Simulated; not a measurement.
# Photoemission of amorphous Li3PO4, part 2 of 7

How wide do site differences make the core lines of amorphous Li3PO4?

DFT, PBE, plane-wave PAW, scalar-relativistic; PAW set soft_1.

So far: Set-up; Relaxation.

### 3. Dynamics at 2400 K

A short run with the thermostat set to 2400 K, starting from rest and too brief to equilibrate, lets the random network rearrange; the cutoff and mesh are cut down, since only a plausible structure is wanted. It starts from the last accepted geometry of the run before, which hadn't met its force target.

Contents of input.yaml:

```yaml
crystal:
  lattice:
    - [7.0445875926, 0.0, 0.0]
    - [0.0, 7.0445875926, 0.0]
    - [0.0, 0.0, 7.0445875926]
  atoms:
    - { symbol: Li, position: [0.69687926, 0.77543787, 0.73436691] }
    - { symbol: Li, position: [0.2836995, 0.37061801, 0.76289789] }
    - { symbol: Li, position: [0.06637408, 0.7860084, 0.83560349] }
    - { symbol: Li, position: [0.37772701, 0.29121123, 0.22889828] }
    - { symbol: Li, position: [-0.00325754, 0.48742839, 0.50045243] }
    - { symbol: Li, position: [0.52934909, 0.91028139, 0.3053178] }
    - { symbol: Li, position: [0.89077322, 0.79299646, 0.17933967] }
    - { symbol: Li, position: [0.05740279, 0.13265716, 0.20506012] }
    - { symbol: Li, position: [0.60652238, 0.45631344, 0.92519582] }
    - { symbol: Li, position: [0.90006873, 0.09273417, 0.91385449] }
    - { symbol: Li, position: [0.24103299, 0.78546798, 0.15437894] }
    - { symbol: Li, position: [0.74023382, 0.13355714, 0.56205391] }
    - { symbol: P, position: [0.53949077, 0.54465786, 0.47151731] }
    - { symbol: P, position: [0.47568051, 1.04137764, -0.08813234] }
    - { symbol: P, position: [0.20013734, 0.96670315, 0.54421724] }
    - { symbol: P, position: [0.95462778, 0.49431552, 0.97694789] }
    - { symbol: O, position: [0.42758103, 0.25641075, -0.03551095] }
    - { symbol: O, position: [0.76788853, 0.83082521, 0.43301456] }
    - { symbol: O, position: [0.10635853, 0.54018606, 0.12931999] }
    - { symbol: O, position: [0.67178666, 0.03490765, 0.80308193] }
    - { symbol: O, position: [0.06005859, 0.94351244, 0.04299428] }
    - { symbol: O, position: [0.42672448, 0.66156477, 0.32846025] }
    - { symbol: O, position: [0.84667852, 0.31227123, 0.02725014] }
    - { symbol: O, position: [0.34751417, 1.02403411, 0.70941598] }
    - { symbol: O, position: [0.05478774, 0.15320897, 0.60603008] }
    - { symbol: O, position: [0.29354735, 0.04118623, 0.35530299] }
    - { symbol: O, position: [0.49107971, 0.59206475, 0.67997721] }
    - { symbol: O, position: [0.76414963, 0.61614125, 0.43765869] }
    - { symbol: O, position: [0.79732105, 0.65358986, 0.96109955] }
    - { symbol: O, position: [0.55001261, 0.33074001, 0.43560989] }
    - { symbol: O, position: [0.05122571, 0.5016569, 0.7744645] }
    - { symbol: O, position: [-0.04666987, 0.22927446, 0.43619544] }
kpoints:
  mp_grid: { grid: [1, 1, 1] }
scf:
  occupations: { method: fermi_dirac, width: 0.1 }
  n_extra_bands: 22
hamiltonian:
  xc: pbe
  pseudopotentials: { kind: paw, paw: { folder: soft_1 } }
output:
  forces: true
basis:
  ecutwfc: 320
md:
  timestep: 1.5
  n_steps: 495
  ensemble: nvt_langevin
  temperature: 2400
  seed: 1
```

Started as:

```bash
$ dft run input.yaml --threads 8 --pin off --max-ram 23552MiB --backend cpu --events-out ev --progress --plain --runs-dir out
```

Numbers of over 12 decimals in the logs are rounded to 6 here.

What it wrote:

```text
Warning: md: disabling space-group detection — thermal motion breaks the input geometry's symmetry, so no spatial operation reduces the k-mesh or symmetrises the density; time reversal is kept, so that k and −k are solved as one point where they differ and the mesh holds both, and exact exchange and, on two spinor components, a DFT+U term hold to it where the run has them: on two components no moment then forms, and  [...]
[...]
Crystal: 32 atoms, lattice volume = 349.596 Å³
Basis set: ecut = 320 eV, 4553 PW (Γ), exchange–correlation on 90×90×90 points (8 copies of the dense FFT grid, shifted against one another)
Bands: 98, of which v1, the nominal top of the filled ones, is band 76 counted from 1 (75 counted from 0)
Symmetry: 1 space group operations
k-points: 1
[...]
SCF iter   1: F=—  HF=-14588.257868 eV  |F-HF|=—  |Δ(HF+E_count)|=         —  Δρ=1.03e-1  dr2=4.43e1  ethr=3.10e-3  ⟨swp⟩=8.0  Hψ=458  notcnv=0  defer=4
[...]
SCF iter  11: F=-14574.800296 eV  HF=-14574.800296 eV  |F-HF|=6.77e-10  |Δ(HF+E_count)|=   2.42e-8  Δρ=1.76e-6  dr2=8.20e-9  ethr=2.11e-11  ⟨swp⟩=5.0  Hψ=326  notcnv=0
SCF 1 converged in 11 iterations: F = -14574.800296 eV  dr2 = 8.20e-9
[...]
md step     0: t =     0.00 fs  T =     0.0 K  F+E_penalty+E_count = -14574.80029574 eV  E_kin = 0.000000 eV  (11 SCF iters)
[...]
SCF iter   8: F=-14574.796589 eV  HF=-14574.796589 eV  |F-HF|=8.73e-11  |Δ(HF+E_count)|=   1.28e-8  Δρ=1.30e-6  dr2=5.17e-9  ethr=2.11e-11  ⟨swp⟩=4.0  Hψ=285  notcnv=0
SCF 2 converged in 8 iterations: F = -14574.796589 eV  dr2 = 5.17e-9
md step     1: t =     1.50 fs  T =    73.5 K  F+E_penalty+E_count = -14574.79658872 eV  E_kin = 0.303855 eV  (8 SCF iters)
[...]
SCF iter   8: F=-14574.785057 eV  HF=-14574.785057 eV  |F-HF|=2.38e-9  |Δ(HF+E_count)|=   8.59e-8  Δρ=2.42e-6  dr2=1.85e-8  ethr=2.11e-11  ⟨swp⟩=6.0  Hψ=316  notcnv=0
SCF 3 converged in 8 iterations: F = -14574.785057 eV  dr2 = 1.85e-8
md step     2: t =     3.00 fs  T =   120.5 K  F+E_penalty+E_count = -14574.78505696 eV  E_kin = 0.498522 eV  (8 SCF iters)
[... from here on, the SCF cycles and remarks between the steps are left out ...]
md step     3: t =     4.50 fs  T =   160.7 K  F+E_penalty+E_count = -14574.76048349 eV  E_kin = 0.664729 eV  (8 SCF iters)
md step     4: t =     6.00 fs  T =   190.9 K  F+E_penalty+E_count = -14574.71707308 eV  E_kin = 0.789569 eV  (8 SCF iters)
md step     5: t =     7.50 fs  T =   238.1 K  F+E_penalty+E_count = -14574.65647859 eV  E_kin = 0.984788 eV  (8 SCF iters)
md step     6: t =     9.00 fs  T =   278.5 K  F+E_penalty+E_count = -14574.59158282 eV  E_kin = 1.151799 eV  (7 SCF iters)
md step     7: t =    10.50 fs  T =   319.1 K  F+E_penalty+E_count = -14574.52473017 eV  E_kin = 1.319747 eV  (8 SCF iters)
md step     8: t =    12.00 fs  T =   324.5 K  F+E_penalty+E_count = -14574.44760860 eV  E_kin = 1.342410 eV  (7 SCF iters)
md step     9: t =    13.50 fs  T =   400.7 K  F+E_penalty+E_count = -14574.36770884 eV  E_kin = 1.657445 eV  (8 SCF iters)
md step    10: t =    15.00 fs  T =   425.0 K  F+E_penalty+E_count = -14574.27767258 eV  E_kin = 1.757829 eV  (9 SCF iters)
md step    11: t =    16.50 fs  T =   472.6 K  F+E_penalty+E_count = -14574.18326716 eV  E_kin = 1.954644 eV  (7 SCF iters)
md step    12: t =    18.00 fs  T =   486.9 K  F+E_penalty+E_count = -14574.09056119 eV  E_kin = 2.013792 eV  (8 SCF iters)
md step    13: t =    19.50 fs  T =   590.5 K  F+E_penalty+E_count = -14573.98905250 eV  E_kin = 2.442301 eV  (8 SCF iters)
md step    14: t =    21.00 fs  T =   675.7 K  F+E_penalty+E_count = -14573.85661112 eV  E_kin = 2.794997 eV  (8 SCF iters)
md step    15: t =    22.50 fs  T =   670.7 K  F+E_penalty+E_count = -14573.71004029 eV  E_kin = 2.774216 eV  (8 SCF iters)
md step    16: t =    24.00 fs  T =   649.5 K  F+E_penalty+E_count = -14573.55769487 eV  E_kin = 2.686387 eV  (8 SCF iters)
md step    17: t =    25.50 fs  T =   672.5 K  F+E_penalty+E_count = -14573.38819098 eV  E_kin = 2.781502 eV  (8 SCF iters)
md step    18: t =    27.00 fs  T =   609.4 K  F+E_penalty+E_count = -14573.21598835 eV  E_kin = 2.520795 eV  (8 SCF iters)
md step    19: t =    28.50 fs  T =   682.0 K  F+E_penalty+E_count = -14573.06500164 eV  E_kin = 2.821152 eV  (8 SCF iters)
md step    20: t =    30.00 fs  T =   627.3 K  F+E_penalty+E_count = -14572.94620981 eV  E_kin = 2.594629 eV  (9 SCF iters)
md step    21: t =    31.50 fs  T =   665.8 K  F+E_penalty+E_count = -14572.84518643 eV  E_kin = 2.753807 eV  (8 SCF iters)
md step    22: t =    33.00 fs  T =   678.9 K  F+E_penalty+E_count = -14572.74318531 eV  E_kin = 2.808014 eV  (8 SCF iters)
md step    23: t =    34.50 fs  T =   682.6 K  F+E_penalty+E_count = -14572.64323549 eV  E_kin = 2.823618 eV  (8 SCF iters)
md step    24: t =    36.00 fs  T =   693.4 K  F+E_penalty+E_count = -14572.55749999 eV  E_kin = 2.868008 eV  (8 SCF iters)
md step    25: t =    37.50 fs  T =   747.2 K  F+E_penalty+E_count = -14572.46993013 eV  E_kin = 3.090588 eV  (8 SCF iters)
md step    26: t =    39.00 fs  T =   740.8 K  F+E_penalty+E_count = -14572.35109642 eV  E_kin = 3.064387 eV  (8 SCF iters)
md step    27: t =    40.50 fs  T =   830.4 K  F+E_penalty+E_count = -14572.22358868 eV  E_kin = 3.434953 eV  (8 SCF iters)
md step    28: t =    42.00 fs  T =   859.5 K  F+E_penalty+E_count = -14572.08711732 eV  E_kin = 3.555242 eV  (8 SCF iters)
md step    29: t =    43.50 fs  T =   902.2 K  F+E_penalty+E_count = -14571.95688652 eV  E_kin = 3.731625 eV  (8 SCF iters)
md step    30: t =    45.00 fs  T =   927.7 K  F+E_penalty+E_count = -14571.80982730 eV  E_kin = 3.837217 eV  (9 SCF iters)
md step    31: t =    46.50 fs  T =   900.1 K  F+E_penalty+E_count = -14571.65758355 eV  E_kin = 3.723043 eV  (8 SCF iters)
md step    32: t =    48.00 fs  T =   924.3 K  F+E_penalty+E_count = -14571.52382036 eV  E_kin = 3.823405 eV  (8 SCF iters)
md step    33: t =    49.50 fs  T =   850.7 K  F+E_penalty+E_count = -14571.37191478 eV  E_kin = 3.518747 eV  (8 SCF iters)
md step    34: t =    51.00 fs  T =   874.4 K  F+E_penalty+E_count = -14571.21086628 eV  E_kin = 3.616706 eV  (8 SCF iters)
md step    35: t =    52.50 fs  T =   873.3 K  F+E_penalty+E_count = -14571.03507677 eV  E_kin = 3.612337 eV  (8 SCF iters)
md step    36: t =    54.00 fs  T =   940.5 K  F+E_penalty+E_count = -14570.83199001 eV  E_kin = 3.890048 eV  (8 SCF iters)
md step    37: t =    55.50 fs  T =   894.3 K  F+E_penalty+E_count = -14570.61699714 eV  E_kin = 3.698959 eV  (8 SCF iters)
md step    38: t =    57.00 fs  T =   888.7 K  F+E_penalty+E_count = -14570.40877976 eV  E_kin = 3.675775 eV  (8 SCF iters)
md step    39: t =    58.50 fs  T =   916.7 K  F+E_penalty+E_count = -14570.21493098 eV  E_kin = 3.791808 eV  (8 SCF iters)
[...]
md step    56: t =    84.00 fs  T =  1156.2 K  F+E_penalty+E_count = -14569.82645358 eV  E_kin = 4.782279 eV  (8 SCF iters)
md step    57: t =    85.50 fs  T =  1244.7 K  F+E_penalty+E_count = -14570.01034263 eV  E_kin = 5.148378 eV  (8 SCF iters)
md step    58: t =    87.00 fs  T =  1345.3 K  F+E_penalty+E_count = -14570.27775819 eV  E_kin = 5.564750 eV  (8 SCF iters)
md step    59: t =    88.50 fs  T =  1325.3 K  F+E_penalty+E_count = -14570.58819029 eV  E_kin = 5.482038 eV  (8 SCF iters)
md step    60: t =    90.00 fs  T =  1397.9 K  F+E_penalty+E_count = -14570.86783039 eV  E_kin = 5.781985 eV  (10 SCF iters)
md step    61: t =    91.50 fs  T =  1546.6 K  F+E_penalty+E_count = -14571.04942675 eV  E_kin = 6.397227 eV  (8 SCF iters)
md step    62: t =    93.00 fs  T =  1570.4 K  F+E_penalty+E_count = -14571.07836662 eV  E_kin = 6.495697 eV  (8 SCF iters)
md step    63: t =    94.50 fs  T =  1579.9 K  F+E_penalty+E_count = -14570.97304225 eV  E_kin = 6.534799 eV  (8 SCF iters)
md step    64: t =    96.00 fs  T =  1626.1 K  F+E_penalty+E_count = -14570.79713266 eV  E_kin = 6.725892 eV  (8 SCF iters)
md step    65: t =    97.50 fs  T =  1442.4 K  F+E_penalty+E_count = -14570.60256206 eV  E_kin = 5.966358 eV  (8 SCF iters)
md step    66: t =    99.00 fs  T =  1389.9 K  F+E_penalty+E_count = -14570.41980327 eV  E_kin = 5.748977 eV  (8 SCF iters)
md step    67: t =   100.50 fs  T =  1363.1 K  F+E_penalty+E_count = -14570.27453605 eV  E_kin = 5.638304 eV  (8 SCF iters)
SCF iter   1: F=—  HF=-14570.221467 eV  |F-HF|=—  |Δ(HF+E_count)|=         —  Δρ=1.13e-3  dr2=2.03e-3  ethr=1.07e-5  ⟨swp⟩=4.0  Hψ=284  notcnv=0  defer=14
[...]
SCF iter   8: F=-14570.221507 eV  HF=-14570.221507 eV  |F-HF|=4.28e-9  |Δ(HF+E_count)|=   1.27e-8  Δρ=2.04e-6  dr2=1.18e-8  ethr=2.11e-11  ⟨swp⟩=5.0  Hψ=305  notcnv=0
SCF 69 converged in 8 iterations: F = -14570.221507 eV  dr2 = 1.18e-8
[...]
md step    68: t =   102.00 fs  T =  1328.6 K  F+E_penalty+E_count = -14570.2215073
```

Run time: 4.4 min. Hardware: 8 threads of Arm Neoverse V1, shared host; peak memory 0.44 GiB.

Reading the cycles: dr2 is the Hartree energy of the density residual (eV), the measure of convergence; HF is the Harris–Foulkes estimate of the energy, which meets the free energy F at convergence.

The trajectory, sampled:

```tsv
time (fs)	T (K)	potential (meV/atom)
0.0	0	0.0
49.5	851	107.1
99.0	1390	136.9
148.5	1745	205.8
198.0	2362	112.7
247.5	1760	85.9
297.0	2149	60.7
346.5	2264	167.5
396.0	2405	127.7
445.5	2575	78.7
495.0	2176	99.7
544.5	2654	146.6
594.0	2047	172.8
643.5	2869	131.4
693.0	3160	30.5
742.5	2729	56.6
```

Mean square displacement at the end: Li 6.1 Å², P 0.55 Å², O 1.7 Å².

Positions (Å) and forces (eV/Å) at 742.5 fs:

```xyz
32
Lattice="7.045 0.000 0.000 0.000 7.045 0.000 0.000 0.000 7.045" Properties=species:S:1:pos:R:3:forces:R:3 pbc="T T T"
Li    3.131    4.195    7.115    0.198   -0.002    0.536
Li    1.346    3.432    5.061   -0.176   -0.295   -0.971
Li   -0.642    6.611    6.178   -1.684    0.234   -1.612
Li    0.966    1.424    1.582   -0.506    0.230    1.027
Li   -1.240    4.647    4.048    2.821    1.896   -0.754
Li    1.464    5.822    5.322   -0.243    0.306   -1.197
Li    4.458    6.537    1.074    0.263    0.284    0.240
Li   -2.131    2.818    1.578    1.002   -1.629    0.833
Li    3.624   -1.056   11.218    0.596    0.972    0.051
Li    6.446    1.728    6.348    0.195   -0.058    0.336
Li    0.243    5.905    0.675    0.383    0.287    2.713
Li    4.524    2.190    5.032   -0.383   -0.303   -0.676
P     3.258    4.045    2.865   -4.617   -3.348    5.052
P     2.553    8.256   -0.348   -0.152   -2.815   -0.729
P    -0.324    7.584    3.532    0.732   -4.577    0.866
P     5.639    4.264    6.789   -1.185   -0.265    2.128
O     2.140    2.626   -0.462   -1.423    1.576    0.940
O     5.322    6.867    3.745    1.345   -0.252    0.622
O    -0.770    3.978    1.101   -0.390    2.172    2.669
O     3.300    0.787    5.501    0.792   -1.007   -1.029
O    -1.280    7.603    0.337    0.917   -0.412    1.011
O     2.020    4.691    3.657   -0.067   -0.887    4.243
O     4.840    2.837   -0.226    0.038    2.070   -3.554
O     2.112    7.189    7.715    0.850    2.008   -1.875
O     0.558    0.409    5.116   -1.535    0.531   -1.981
O     0.525   -0.225    2.468   -1.001    0.731    1.779
O     4.469    3.826    4.034   -4.137   -0.829   -2.837
O     3.319    5.224    1.995    3.313    1.568   -4.229
O     4.528    5.480    6.495    2.497   -3.601   -0.245
O     2.646    2.672    2.353    2.695    1.490   -0.304
O     0.068    4.524    6.163   -1.110    0.983   -3.402
O    -0.501    1.963    3.184   -0.029    2.940    0.349
```

The pair distribution g(r) has structure finer than the step of the table below, so its rows give means over 0.25 Å, whole bins alone (the curve runs from 0.0308 to 4.90 Å). Peaks (Å: height): O–O 2.681: 2.45, 2.866: 2.90, 3.174: 1.27, 3.729: 1.71; O–Li 1.695: 1.53, 1.942: 3.82, 2.681: 1.31, 4.099: 1.43; O–P 1.449: 8.40, 1.633: 9.91, 3.914: 2.24, 4.715: 2.02; Li–Li 2.805: 2.19, 3.113: 1.70, 3.421: 1.61, 4.037: 1.68; Li–P 2.373: 2.50, 2.558: 2.33, 2.928: 3.70, 3.359: 1.98.

From the last frames. The pair distribution g(r) by r; means over each step:

```tsv
r (Å)	O–O	O–Li	O–P	Li–Li	Li–P
1.00	0	0	0	0	0
1.25	0	0	0.137	0	0
1.50	0	0.442	6.61	0	0
1.75	0	1.49	3.44	0.200	0
2.00	0	2.40	0.205	0.659	0
2.25	0.340	1.56	0	0.517	0.549
2.50	1.36	0.620	0.0104	0.878	1.75
2.75	2.32	0.877	0.460	1.17	2.02
3.00	1.30	0.954	0.332	1.28	2.86
3.25	0.856	0.861	0.562	1.26	1.60
3.50	0.791	0.882	0.601	0.904	1.19
3.75	1.05	0.939	0.975	0.757	0.714
4.00	0.650	1.20	1.47	1.23	0.558
4.25	0.929	1.23	1.53	0.935	0.748
4.50	0.992	0.984	1.24	0.899	0.556
4.75	0.930	0.978	1.35	1.11	0.537
```

Beyond half the shortest lattice vector, 3.5 Å, g(r) counts periodic images.

Numbers from this step:

```
free energy             : -14572.9903 eV
energy at zero smearing : -14572.9803 eV
smearing term TS        : 0.02011 eV
Fermi energy            : 4.856 eV
gap by band count       : 0.9644 eV
symmetry operations     : 1
```

[end of part 2 of 7]

[Logs are printed without paths, hosts, clocks, repeated set-up lines and the standing remarks that a program may print on its own settings, such as how far it seeks lower states.]

[Hosts, paths, dates, database ids (printed as entryN), source tags and the programs' standing remarks are cut or masked in the printed files.]

[Maps of the electrostatic potential energy from the program leave out the sawtooth potential of an applied field or a dipole correction, so their vacuum need not be flat; work functions include it.]
